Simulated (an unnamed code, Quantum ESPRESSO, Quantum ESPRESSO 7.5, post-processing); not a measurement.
**Basis in pwcond: vacuum gap of 4.5 Å between two Na(110) faces**

Wanted: accuracy for the layer-matching basis. The junction: vacuum gap of 4.5 Å between two Na(110) faces.

Program: Quantum ESPRESSO 7.5. Level of theory: plane-wave DFT, PBE, GBRV ultrasoft pseudopotentials (cross-check by the unnamed code with PAW datasets). Results are calculated unless marked as measured.

Report form: the programs' logs are mostly left out.

### Step 1. The starting structure

The cell holds 12 atoms: 12 Na. Its edges and angles: a = 4.200 Å, b = 3.637 Å, c = 37.168 Å, α = 90.0°, β = 90.0°, γ = 54.7°. It derives from Na. Regions: left lead, 6 atoms (6 Na); right lead, 6 atoms (6 Na). The structure is stacked along c, and the current runs across the ab planes.

### Step 2. Ground state

One periodic cell holds a stretch of lead, the junction and more lead; the atoms stay as built.

scf.in reads:

```
&control
  prefix = 'scf'
  outdir = './out'
  pseudo_dir = './pseudo'
  calculation = 'scf'
  tprnfor = .true.
/
&system
  ibrav = 0
  nat = 12
  ntyp = 1
  ecutwfc = 40
  ecutrho = 200
  occupations = 'smearing'
  smearing = 'mv'
  degauss = 0.01
/
&electrons
  conv_thr = 1e-07
  mixing_beta = 0.25
  electron_maxstep = 120
  mixing_mode = 'local-TF'
/
ATOMIC_SPECIES
  Na  22.9898  na_pbe_v1.5.uspp.F.UPF
CELL_PARAMETERS angstrom
  4.20000000000000 0.00000000000000 0.00000000000000
  2.10000000000000 2.96984848098350 0.00000000000000
  0.00000000000000 0.00000000000000 37.16833329081850
ATOMIC_POSITIONS crystal
  Na  0.000000000000 0.000000000000 0.000000000000
  Na  0.500000000000 0.000000000000 0.079902654169
  Na  0.000000000000 0.000000000000 0.159805308338
  Na  0.500000000000 0.000000000000 0.239707962508
  Na  0.000000000000 0.000000000000 0.319610616677
  Na  0.500000000000 0.000000000000 0.399513270846
  Na  0.000000000000 0.000000000000 0.520584074985
  Na  0.500000000000 0.000000000000 0.600486729154
  Na  0.000000000000 0.000000000000 0.680389383323
  Na  0.500000000000 0.000000000000 0.760292037492
  Na  0.000000000000 0.000000000000 0.840194691662
  Na  0.500000000000 0.000000000000 0.920097345831
K_POINTS automatic
  7 8 1 0 0 0
```

Run with:

```sh
$ OMP_NUM_THREADS=1 mpirun -n 4 pw.x -nk 4 -in scf.in > scf.out
```

This step gave:

- free energy: -15566.7179 eV
- Fermi energy: 1.454 eV

The run needed 10 iterations to bring the estimated error under 1e-07 Ry; the largest force on any atom, held or free, is 0.13 eV/Å.

### Step 3. Cross-check with the unnamed code

A second code with its own PAW datasets, on the same atoms.

Level of this step: plane-wave DFT, PBE, unnamed-code PAW (unnamed code).

input.yaml reads:

```yaml
crystal:
  lattice:
    - [4.2, 0.0, 0.0]
    - [2.1, 2.969848481, 0.0]
    - [0.0, 0.0, 37.1683332908]
  atoms:
    - { symbol: Na, position: [0.0, 0.0, 0.0] }
    - { symbol: Na, position: [0.5, 0.0, 0.0799026542] }
    - { symbol: Na, position: [0.0, 0.0, 0.1598053083] }
    - { symbol: Na, position: [0.5, 0.0, 0.2397079625] }
    - { symbol: Na, position: [0.0, 0.0, 0.3196106167] }
    - { symbol: Na, position: [0.5, 0.0, 0.3995132708] }
    - { symbol: Na, position: [0.0, 0.0, 0.520584075] }
    - { symbol: Na, position: [0.5, 0.0, 0.6004867292] }
    - { symbol: Na, position: [0.0, 0.0, 0.6803893833] }
    - { symbol: Na, position: [0.5, 0.0, 0.7602920375] }
    - { symbol: Na, position: [0.0, 0.0, 0.8401946917] }
    - { symbol: Na, position: [0.5, 0.0, 0.9200973458] }
kpoints:
  mp_grid: { grid: [7, 8, 1] }
hamiltonian:
  xc: pbe
scf:
  occupations: { method: fermi_dirac, width: 0.1 }
  convergence: { dr2_threshold: 1.0e-08 }
output:
  transmission: { leads: [[0, 2]], e_range: [-0.4, 0.4], de: 0.4, kmesh: [6, 6] }
  write_potential: true
  write_density: true
  volumetric_format: npy
```

Run with:

```sh
$ dft run input.yaml --threads 4 --pin off --max-ram 8192MiB --backend cpu --events-out ev --progress --plain --runs-dir out
```

The job ended after 35 s (4 threads; peak memory 1.2 GiB).

Read from the output:

- free energy: -17836.8999 eV
- energy at zero smearing: -17836.8067 eV
- smearing term TS: 0.1863 eV
- Fermi energy: 1.582 eV
- symmetry operations: 4
- transmission at the Fermi level, one spin: 0.4782
- lead channels at the Fermi level, one spin: 0.9722
- step of the lead's Hamiltonian over a period: 5.3 meV

Per spin; mean over the k mesh across the current. Table of transmission, zone mean by energy, zero at the Fermi level:

```
energy (eV)  transmission, zone mean
     -0.400                    0.377
      0.000                    0.478
      0.400                    0.593
```

Per spin; mean over the k mesh across the current. Open channels, zone mean against energy, zero at the Fermi level:

```csv
energy (eV),"open channels, zone mean"
-0.400,0.75
0.000,0.972
0.400,0.972
```

### Step 4. Transmission with pwcond.x: ewind 6 Ry, epsproj 1e-07, nz1 11

prefixt takes both regions from one run: the lead from 0 to bdl, the scattering region from bdl to bds (units of alat). ikind = 1 puts the same lead on both sides. The program's T_tot counts both spins in a run without spin; the tables below give T per spin.

w6_p1e-07_n11.in reads:

```
&inputcond
  outdir = './out'
  prefixt = 'scf'
  tran_file = 'w6_p1e-07_n11.dat'
  bdl = 1.4142135619
  bds = 8.8496031643
  ikind = 1
  ewind = 6.0
  epsproj = 1e-07
  nz1 = 11
  energy0 = 0.4
  denergy = -0.4
/
13
  0.00000000 0.00000000 0.02777778
  0.00000000 0.16666667 0.05555556
  0.00000000 0.33333333 0.05555556
  0.00000000 0.50000000 0.02777778
  0.16666667 0.00000000 0.11111111
  0.16666667 0.33333333 0.11111111
  0.16666667 0.50000000 0.11111111
  0.33333333 0.00000000 0.11111111
  0.33333333 0.16666667 0.05555556
  0.33333333 0.50000000 0.11111111
  0.33333333 0.66666667 0.05555556
  0.50000000 0.00000000 0.05555556
  0.50000000 0.16666667 0.11111111
3
```

Run with:

```sh
$ OMP_NUM_THREADS=1 mpirun -n 4 pwcond.x -in w6_p1e-07_n11.in > w6_p1e-07_n11.out
```

Numbers from this step:

| Property | Result |
| --- | --- |
| transmission at the Fermi level, one spin | 0.4676 |
| conductance | 0.4676 G₀ |

Per spin; mean over the k mesh across the current. Open channels, zone mean against energy, zero at the Fermi level:

| energy (eV) | open channels, zone mean |
| --- | --- |
| -0.400 | 0.75 |
| 0.000 | 0.972 |
| 0.400 | 0.972 |

Per spin; mean over the k mesh across the current. Table of transmission, zone mean by energy, zero at the Fermi level:

```
energy (eV)  transmission, zone mean
     -0.400                    0.373
      0.000                    0.468
      0.400                    0.587
```

At 0.000 eV; k in fractions of b1, b2. Transmission by k point:

| k1 | k2 | weight | t | channels |
| --- | --- | --- | --- | --- |
| 0 | 0 | 0.02778 | 0.9636 | 1 |
| 0 | 0.1667 | 0.05556 | 0.8805 | 1 |
| 0 | 0.3333 | 0.05556 | 0.5224 | 1 |
| 0 | 0.5 | 0.02778 | 0 | 0 |
| 0.1667 | 0 | 0.1111 | 0.904 | 1 |
| 0.1667 | 0.3333 | 0.1111 | 0.6772 | 1 |
| 0.1667 | 0.5 | 0.1111 | 0.04931 | 1 |
| 0.3333 | 0 | 0.1111 | 0.6427 | 1 |
| 0.3333 | 0.1667 | 0.05556 | 0.7786 | 1 |
| 0.3333 | 0.5 | 0.1111 | 0.2043 | 1 |
| 0.3333 | 0.6667 | 0.05556 | 0 | 0 |
| 0.5 | 0 | 0.05556 | 0.09574 | 2 |
| 0.5 | 0.1667 | 0.1111 | 0.3512 | 1 |

### Step 5. Transmission with pwcond.x: ewind 4 Ry, epsproj 1e-05, nz1 7

w4_p1e-05_n7.in, as its differences from the input of step 4:

```diff
@@ -3,3 +3,3 @@
   prefixt = 'scf'
-  tran_file = 'w6_p1e-07_n11.dat'
+  tran_file = 'w4_p1e-05_n7.dat'
   bdl = 1.4142135619
@@ -7,5 +7,5 @@
   ikind = 1
-  ewind = 6.0
-  epsproj = 1e-07
-  nz1 = 11
+  ewind = 4.0
+  epsproj = 1e-05
+  nz1 = 7
   energy0 = 0.4
```

Run with:

```sh
$ OMP_NUM_THREADS=1 mpirun -n 4 pwcond.x -in w4_p1e-05_n7.in > w4_p1e-05_n7.out
```

Numbers from this step:

```
transmission at the Fermi level, one spin : 0.4679
conductance                               : 0.4679 G₀
```

Per spin; mean over the k mesh across the current. Table of open channels, zone mean by energy, zero at the Fermi level:

```
energy (eV)  open channels, zone mean
     -0.400                      0.75
      0.000                     0.972
      0.400                     0.972
```

Per spin; mean over the k mesh across the current. The transmission, zone mean by energy, zero at the Fermi level:

| energy (eV) | transmission, zone mean |
| --- | --- |
| -0.400 | 0.373 |
| 0.000 | 0.468 |
| 0.400 | 0.587 |

At 0.000 eV; k in fractions of b1, b2. Transmission by k point:

| k1 | k2 | weight | t | channels |
| --- | --- | --- | --- | --- |
| 0 | 0 | 0.02778 | 0.9636 | 1 |
| 0 | 0.1667 | 0.05556 | 0.8805 | 1 |
| 0 | 0.3333 | 0.05556 | 0.5224 | 1 |
| 0 | 0.5 | 0.02778 | 0 | 0 |
| 0.1667 | 0 | 0.1111 | 0.904 | 1 |
| 0.1667 | 0.3333 | 0.1111 | 0.6772 | 1 |
| 0.1667 | 0.5 | 0.1111 | 0.04908 | 1 |
| 0.3333 | 0 | 0.1111 | 0.6428 | 1 |
| 0.3333 | 0.1667 | 0.05556 | 0.7786 | 1 |
| 0.3333 | 0.5 | 0.1111 | 0.2042 | 1 |
| 0.3333 | 0.6667 | 0.05556 | 0 | 0 |
| 0.5 | 0 | 0.05556 | 0.09528 | 2 |
| 0.5 | 0.1667 | 0.1111 | 0.3544 | 1 |

T at the Fermi level is 0.4679 against 0.4676 in the largest basis.

### Step 6. The open system: ewind 4 Ry, epsproj 1e-05, nz1 3

w4_p1e-05_n3.in, as its differences from the input of step 5:

```diff
@@ -3,3 +3,3 @@
   prefixt = 'scf'
-  tran_file = 'w4_p1e-05_n7.dat'
+  tran_file = 'w4_p1e-05_n3.dat'
   bdl = 1.4142135619
@@ -9,3 +9,3 @@
   epsproj = 1e-05
-  nz1 = 7
+  nz1 = 3
   energy0 = 0.4
```

Run with:

```sh
$ OMP_NUM_THREADS=1 mpirun -n 4 pwcond.x -in w4_p1e-05_n3.in > w4_p1e-05_n3.out
```

This step gave:

| Quantity | Value |
| --- | --- |
| transmission at the Fermi level, one spin | 0.4685 |
| conductance | 0.4685 G₀ |

Per spin; mean over the k mesh across the current. Open channels, zone mean against energy, zero at the Fermi level:

```
energy (eV)  open channels, zone mean
     -0.400                      0.75
      0.000                     0.972
      0.400                     0.972
```

Per spin; mean over the k mesh across the current. The transmission, zone mean by energy, zero at the Fermi level:

| energy (eV) | transmission, zone mean |
| --- | --- |
| -0.400 | 0.372 |
| 0.000 | 0.469 |
| 0.400 | 0.587 |

At 0.000 eV; k in fractions of b1, b2. Transmission by k point:

| k1 | k2 | weight | t | channels |
| --- | --- | --- | --- | --- |
| 0 | 0 | 0.02778 | 0.9635 | 1 |
| 0 | 0.1667 | 0.05556 | 0.8806 | 1 |
| 0 | 0.3333 | 0.05556 | 0.5221 | 1 |
| 0 | 0.5 | 0.02778 | 0 | 0 |
| 0.1667 | 0 | 0.1111 | 0.904 | 1 |
| 0.1667 | 0.3333 | 0.1111 | 0.6771 | 1 |
| 0.1667 | 0.5 | 0.1111 | 0.04739 | 1 |
| 0.3333 | 0 | 0.1111 | 0.6428 | 1 |
| 0.3333 | 0.1667 | 0.05556 | 0.7788 | 1 |
| 0.3333 | 0.5 | 0.1111 | 0.2036 | 1 |
| 0.3333 | 0.6667 | 0.05556 | 0 | 0 |
| 0.5 | 0 | 0.05556 | 0.0919 | 2 |
| 0.5 | 0.1667 | 0.1111 | 0.3643 | 1 |

T at the Fermi level is 0.4685 against 0.4676 in the largest basis.

### Step 7. Transmission with pwcond.x: ewind 4 Ry, epsproj 1e-05, nz1 1

w4_p1e-05_n1.in, as its differences from the input of step 6:

```diff
@@ -3,3 +3,3 @@
   prefixt = 'scf'
-  tran_file = 'w4_p1e-05_n3.dat'
+  tran_file = 'w4_p1e-05_n1.dat'
   bdl = 1.4142135619
@@ -9,3 +9,3 @@
   epsproj = 1e-05
-  nz1 = 3
+  nz1 = 1
   energy0 = 0.4
```

Run with:

```sh
$ OMP_NUM_THREADS=1 mpirun -n 4 pwcond.x -in w4_p1e-05_n1.in > w4_p1e-05_n1.out
```

Read from the output:

```
transmission at the Fermi level, one spin : 0.4639
conductance                               : 0.4639 G₀
```

Per spin; mean over the k mesh across the current. Open channels, zone mean against energy, zero at the Fermi level:

| energy (eV) | open channels, zone mean |
| --- | --- |
| -0.400 | 0.639 |
| 0.000 | 0.972 |
| 0.400 | 0.972 |

Per spin; mean over the k mesh across the current. Table of transmission, zone mean by energy, zero at the Fermi level:

```csv
energy (eV),"transmission, zone mean"
-0.400,0.369
0.000,0.464
0.400,0.586
```

At 0.000 eV; k in fractions of b1, b2. Transmission by k point:

```
    k1      k2   weight        t  channels
     0       0  0.02778   0.9619         1
     0  0.1667  0.05556    0.881         1
     0  0.3333  0.05556   0.5178         1
     0     0.5  0.02778        0         0
0.1667       0   0.1111   0.9037         1
0.1667  0.3333   0.1111   0.6766         1
0.1667     0.5   0.1111  0.02956         1
0.3333       0   0.1111    0.644         1
0.3333  0.1667  0.05556   0.7798         1
0.3333     0.5   0.1111   0.1983         1
0.3333  0.6667  0.05556        0         0
   0.5       0  0.05556  0.05587         2
   0.5  0.1667   0.1111   0.3657         1
```

T at the Fermi level is 0.4639 against 0.4676 in the largest basis.

### Step 8. Transmission with pwcond.x: ewind 4 Ry, epsproj 0.001, nz1 7

w4_p0.001_n7.in, as its differences from the input of step 7:

```diff
@@ -3,3 +3,3 @@
   prefixt = 'scf'
-  tran_file = 'w4_p1e-05_n1.dat'
+  tran_file = 'w4_p0.001_n7.dat'
   bdl = 1.4142135619
@@ -8,4 +8,4 @@
   ewind = 4.0
-  epsproj = 1e-05
-  nz1 = 1
+  epsproj = 0.001
+  nz1 = 7
   energy0 = 0.4
```

Run with:

```sh
$ OMP_NUM_THREADS=1 mpirun -n 4 pwcond.x -in w4_p0.001_n7.in > w4_p0.001_n7.out
```

Numbers from this step:

| Item | Value |
| --- | --- |
| transmission at the Fermi level, one spin | 0.4672 |
| conductance | 0.4672 G₀ |

Per spin; mean over the k mesh across the current. Table of open channels, zone mean by energy, zero at the Fermi level:

```csv
energy (eV),"open channels, zone mean"
-0.400,0.75
0.000,0.972
0.400,0.972
```

Per spin; mean over the k mesh across the current. Table of transmission, zone mean by energy, zero at the Fermi level:

```
energy (eV)  transmission, zone mean
     -0.400                    0.371
      0.000                    0.467
      0.400                    0.587
```

T at the Fermi level is 0.4672 against 0.4676 in the largest basis.

### Step 9. Transmission with pwcond.x: ewind 2 Ry, epsproj 1e-05, nz1 7

w2_p1e-05_n7.in, as its differences from the input of step 8:

```diff
@@ -3,3 +3,3 @@
   prefixt = 'scf'
-  tran_file = 'w4_p0.001_n7.dat'
+  tran_file = 'w2_p1e-05_n7.dat'
   bdl = 1.4142135619
@@ -7,4 +7,4 @@
   ikind = 1
-  ewind = 4.0
-  epsproj = 0.001
+  ewind = 2.0
+  epsproj = 1e-05
   nz1 = 7
```

Run with:

```sh
$ OMP_NUM_THREADS=1 mpirun -n 4 pwcond.x -in w2_p1e-05_n7.in > w2_p1e-05_n7.out
```

Read from the output:

```
transmission at the Fermi level, one spin : 0.4679
conductance                               : 0.4679 G₀
```

Per spin; mean over the k mesh across the current. Open channels, zone mean against energy, zero at the Fermi level:

```csv
energy (eV),"open channels, zone mean"
-0.400,0.75
0.000,0.972
0.400,0.972
```

Per spin; mean over the k mesh across the current. The transmission, zone mean by energy, zero at the Fermi level:

| energy (eV) | transmission, zone mean |
| --- | --- |
| -0.400 | 0.373 |
| 0.000 | 0.468 |
| 0.400 | 0.587 |

At 0.000 eV; k in fractions of b1, b2. Transmission by k point:

```
    k1      k2   weight        t  channels
     0       0  0.02778   0.9636         1
     0  0.1667  0.05556   0.8805         1
     0  0.3333  0.05556   0.5224         1
     0     0.5  0.02778        0         0
0.1667       0   0.1111    0.904         1
0.1667  0.3333   0.1111   0.6772         1
0.1667     0.5   0.1111  0.04905         1
0.3333       0   0.1111   0.6428         1
0.3333  0.1667  0.05556   0.7786         1
0.3333     0.5   0.1111   0.2042         1
0.3333  0.6667  0.05556        0         0
   0.5       0  0.05556  0.09528         2
   0.5  0.1667   0.1111   0.3543         1
```

T at the Fermi level is 0.4679 against 0.4676 in the largest basis.

### Step 10. Transmission with pwcond.x

w1_p0.001_n5.in, as its differences from the input of step 9:

```diff
@@ -3,3 +3,3 @@
   prefixt = 'scf'
-  tran_file = 'w2_p1e-05_n7.dat'
+  tran_file = 'w1_p0.001_n5.dat'
   bdl = 1.4142135619
@@ -7,5 +7,5 @@
   ikind = 1
-  ewind = 2.0
-  epsproj = 1e-05
-  nz1 = 7
+  ewind = 1.0
+  epsproj = 0.001
+  nz1 = 5
   energy0 = 0.4
```

Run with:

```sh
$ OMP_NUM_THREADS=1 mpirun -n 4 pwcond.x -in w1_p0.001_n5.in > w1_p0.001_n5.out
```

The run finished, but its numbers are not taken as the system's. The fault: channel counts that differ from the second code's on over 12 % of the mesh's weight.

### Step 11. The open system: ewind 1 Ry, epsproj 1e-05, nz1 7

w1_p1e-05_n7.in, as its differences from the input of step 10:

```diff
@@ -3,3 +3,3 @@
   prefixt = 'scf'
-  tran_file = 'w1_p0.001_n5.dat'
+  tran_file = 'w1_p1e-05_n7.dat'
   bdl = 1.4142135619
@@ -8,4 +8,4 @@
   ewind = 1.0
-  epsproj = 0.001
-  nz1 = 5
+  epsproj = 1e-05
+  nz1 = 7
   energy0 = 0.4
```

Run with:

```sh
$ OMP_NUM_THREADS=1 mpirun -n 4 pwcond.x -in w1_p1e-05_n7.in > w1_p1e-05_n7.out
```

Numbers from this step:

| Quantity | Value |
| --- | --- |
| transmission at the Fermi level, one spin | 0.4680 |
| conductance | 0.4680 G₀ |

Per spin; mean over the k mesh across the current. Table of open channels, zone mean by energy, zero at the Fermi level:

| energy (eV) | open channels, zone mean |
| --- | --- |
| -0.400 | 0.75 |
| 0.000 | 0.972 |
| 0.400 | 0.972 |

Per spin; mean over the k mesh across the current. Table of transmission, zone mean by energy, zero at the Fermi level:

```
energy (eV)  transmission, zone mean
     -0.400                    0.373
      0.000                    0.468
      0.400                    0.587
```

At 0.000 eV; k in fractions of b1, b2. Transmission by k point:

```
    k1      k2   weight        t  channels
     0       0  0.02778   0.9636         1
     0  0.1667  0.05556   0.8805         1
     0  0.3333  0.05556   0.5223         1
     0     0.5  0.02778        0         0
0.1667       0   0.1111    0.904         1
0.1667  0.3333   0.1111   0.6772         1
0.1667     0.5   0.1111  0.04876         1
0.3333       0   0.1111   0.6428         1
0.3333  0.1667  0.05556   0.7787         1
0.3333     0.5   0.1111   0.2041         1
0.3333  0.6667  0.05556        0         0
   0.5       0  0.05556  0.09513         2
   0.5  0.1667   0.1111   0.3555         1
```

T at the Fermi level is 0.4680 against 0.4676 in the largest basis.

### Step 12. Transmission with pwcond.x

w0.5_p0.01_n3.in, as its differences from the input of step 11:

```diff
@@ -3,3 +3,3 @@
   prefixt = 'scf'
-  tran_file = 'w1_p1e-05_n7.dat'
+  tran_file = 'w0.5_p0.01_n3.dat'
   bdl = 1.4142135619
@@ -7,5 +7,5 @@
   ikind = 1
-  ewind = 1.0
-  epsproj = 1e-05
-  nz1 = 7
+  ewind = 0.5
+  epsproj = 0.01
+  nz1 = 3
   energy0 = 0.4
```

Run with:

```sh
$ OMP_NUM_THREADS=1 mpirun -n 4 pwcond.x -in w0.5_p0.01_n3.in > w0.5_p0.01_n3.out
```

The run finished, but its numbers are not taken as the system's. The fault: channel counts that differ from the second code's on over 12 % of the mesh's weight.

### Step 13. All levels side by side

All levels:

```csv
step,"T at the Fermi level, per spin",r.m.s. T(E) from the first,CPU time of the step (s),peak memory (GiB)
"ewind 6, epsproj 1e-07, nz1 11",0.4676,0,-,-
unnamed code,0.4782,0.00724,128.2,1.177
"ewind 4, epsproj 1e-05, nz1 7",0.4679,1.76e-4,-,-
"ewind 4, epsproj 1e-05, nz1 3",0.4685,6.01e-4,-,-
"ewind 4, epsproj 1e-05, nz1 1",0.4639,0.003009,-,-
"ewind 4, epsproj 0.001, nz1 7",0.4672,8.88e-4,-,-
"ewind 2, epsproj 1e-05, nz1 7",0.4679,1.72e-4,-,-
"ewind 1, epsproj 0.001, nz1 5",0.4592,0.005492,-,-
"ewind 1, epsproj 1e-05, nz1 7",0.468,2.22e-4,-,-
"ewind 0.5, epsproj 0.01, nz1 3",0.3055,0.1719,-,-
```

Ewind / epsproj / nz1: the largest basis, the customary one, the two farthest from the largest, and the second code. Transmission, zone mean against energy, zero at the Fermi level:

```csv
energy (eV),6 / 1e-07 / 11,unnamed code,4 / 1e-05 / 7,1 / 0.001 / 5,0.5 / 0.01 / 3
-0.400,0.373,0.377,0.373,0.369,0.289
0.000,0.468,0.478,0.468,0.459,0.306
0.400,0.587,0.593,0.587,0.584,0.352
```

### Step 14. Outcome

| Property | Result |
| --- | --- |
| transmission at the Fermi level, largest basis | 0.468 |
| cheapest basis, among runs without a fault, whose r.m.s. error is under 2 % of that T | ewind 1, epsproj 1e-05, nz1 7 |
| transmission at the Fermi level by the unnamed code | 0.478 |

In words: The largest basis gives T = 0.468 at the Fermi level; ewind 1, epsproj 1e-05, nz1 7 keeps the r.m.s. error of the curve under 2 % of that value at the least cost among the runs without a fault. The farthest setting is ewind 0.5, epsproj 0.01, nz1 3, 0.17 away in r.m.s. transmission. The geometry is as built and the leads are short. Times come from a shared host.

[Logs are printed without paths, hosts, clocks, repeated set-up lines and the standing remarks that a program may print on its own settings, such as how far it seeks lower states.]

[Hosts, paths, dates, database ids (printed as entryN), source tags and the programs' standing remarks are cut or masked in the printed files.]

[Maps of the electrostatic potential energy from the unnamed code leave out the sawtooth potential of an applied field or a dipole correction, so their vacuum need not be flat; planar profiles and work functions include it.]
